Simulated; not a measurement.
**Ta(100)/ZrC(100) interface (56 atoms): support functions against a reference**

The cell holds 56 atoms: 24 Ta, 16 Zr and 16 C. Its edges and angles: a = 13.619 Å, b = 6.606 Å, c = 11.983 Å, α = 90.0°, β = 90.0°, γ = 104.0°. It derives from Ta and ZrC. bcc Ta(100), 3 repeat layers, 8 surface cells, strained -0.00 and +0.00 %; rock-salt ZrC(100), 2 layers, 8 cells, -0.57 and -0.57 %; outer planes 3.13 A apart and 3.19 A at the second interface of the periodic stack; not relaxed, displaced by a Gaussian of 0.02 A. Regions: Ta, 24 atoms (24 Ta); ZrC, 32 atoms (16 Zr and 16 C). The structure's axis is c.

```
method                      : Kohn-Sham DFT, PBE, PAW (set soft_2), plane waves (and 2 further levels or steps)
program                     : unnamed code
settings of one run         : cutoff 420 eV, 2×3×2 k-mesh, Fermi-Dirac occupations, smearing width 0.1 eV, threads 4, repeats 1×1×1
cost                        : 5 runs, 5.5 min in all on 4 threads of Intel Xeon 6975P-C (Granite Rapids), shared host (the runs of this entry)
notes                       : 147 levels are partly filled, by over 2 % (on the run’s k-points): at this level the cell shows no clear gap. Levels of broken or missing bonds inside a gap of the host would look the same. The geometry was built by rule, was displaced at random and isn’t relaxed at this level: its force components are 0.30 eV/Å r.m.s. The host structure and its lattice constant were typed by rule, without a check against the phase diagram. The levels lack spin–orbit coupling, which is large for the heavy elements here.
free energy per atom        : -5523.5862 eV/atom
density                     : 9.518 g/cm³
pressure                    : -9.867 GPa
r.m.s. force component      : 0.2974 eV/Å
wall time of the 5 DFT runs : 5.5 min
```

Against plane waves at 420 eV, the forces differ by 1.8 meV/Å (0.61 %) with support functions medium, and by 1.5 meV/Å in the closest run (support functions medium, radius 4.06 Å). Differences between support functions and plane waves include what basis error the plane-wave run still has.

[Logs are printed without paths, hosts, clocks, repeated set-up lines and the standing remarks that a program may print on its own settings, such as how far it seeks lower states.]

[Hosts, paths, dates, database ids (printed as entryN), source tags and the programs' standing remarks are cut or masked in the printed files.]
